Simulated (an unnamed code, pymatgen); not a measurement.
## An unknown phase: cell and symmetry from its lines

The list is the powder pattern of one crystalline phase, taken with X-rays of λ = 1.2398 Å. It contains Pb, Cd, K and P.

Calculated pattern (pymatgen): kinematic powder X-ray diffraction, neutral independent atoms without anomalous dispersion, Lorentz-polarisation factor of an unpolarised beam without monochromator, isotropic B of 0.75 Å² (Pb), 0.73 Å² (Cd), 1.1 Å² (K) and 1.33 Å² (P). In this Laue class inequivalent planes fall at the same angle; a line is named by one strong member, which may differ between radiations. Listed are lines of intensity 0.1 or more between 5° and 45°, the first 20.

2θ in degrees (relative intensity): 5.208 (72), 10.426 (0.8), 15.667 (1.6), 18.688 (1.5), 18.933 (22), 19.882 (1.7), 20.566 (100), 20.940 (6.0), 22.292 (11), 23.310 (3.3), 25.595 (79), 26.259 (23), 29.516 (6.0), 30.925 (0.7), 32.520 (47), 32.958 (7.0), 33.868 (0.5), 34.240 (0.2), 35.394 (8.0), 36.288 (0.7)

Q: What are the crystal system, the lattice parameters and the possible space groups?

A cell with hexagonal axes accounts for every line: 1/d² = 4(h² + hk + k²)/(3a²) + l²/c². Least squares over the listed lines gives 4/(3a²) = 0.068006 and 1/c² = 0.000597 Å⁻².

```
2θ (°)  1/d² obs     hkl  1/d² calc
 5.208   0.00537     003    0.00537
10.426   0.02148     006    0.02148
15.667   0.04834     009    0.04834
18.688   0.06860     101    0.06860
18.933   0.07039     012    0.07039
19.882   0.07755     104    0.07755
20.566   0.08292     015    0.08293
20.940   0.08593  0 0 12    0.08593
22.292   0.09724     107    0.09725
23.310   0.10620     018    0.10620
25.595   0.12768  1 0 10    0.12768
26.259   0.13427  0 0 15    0.13427
29.516   0.16887  1 0 13    0.16886
30.925   0.18497  0 1 14    0.18497
32.520   0.20402     110    0.20402
32.958   0.20939     113    0.20939
33.868   0.22077  1 0 16    0.22078
34.240   0.22550     116    0.22550
35.394   0.24047  0 1 17    0.24047
36.288   0.25235     119    0.25236
```

Cell: a = 4.4279 Å, c = 40.9353 Å; volume 695.1 Å³.

All indices obey -h+k+l=3n, so the lattice is rhombohedrally centred (R). The space group sets no further condition on zones or rows. Absences alone leave R3, R-3, R32, R3m and R-3m; intensities must choose among them.

The lines alone don't give the cell's content. In the model, 3 formula units of KCd2P3Pb2 fill the cell, 29.0 Å³ a site, density 5.53 g/cm³.

The pattern was computed from this structure, KCd2P3Pb2, R-3m (no. 166):

```
site  atom    x    y       z
  6c    Pb    0    0  0.7017
  6c    Cd    0    0  0.8983
  3b     K  2/3  1/3     5/6
  3a     P    0    0       0
  6c     P    0    0  0.7753
```

The structure is made up (other elements in a known structure type) and was relaxed with DFT (PBE) in that symmetry; it need not be stable.

Wall times of the underlying runs (KCd2P3Pb2), all on 4 threads of Arm Neoverse V2, shared host:

| program | run | level | atoms | k-mesh | cutoff | wall time |
| --- | --- | --- | --- | --- | --- | --- |
| pymatgen | X-ray powder pattern | – | – | – | – | 1.4 s |
| unnamed code | cell relaxation | PBE | 8 | 7×7×7 | 420 eV | 47 s |

[Logs are printed without paths, hosts, clocks, repeated set-up lines and the standing remarks that a program may print on its own settings, such as how far it seeks lower states.]

[A formula made up here can match a known compound.]
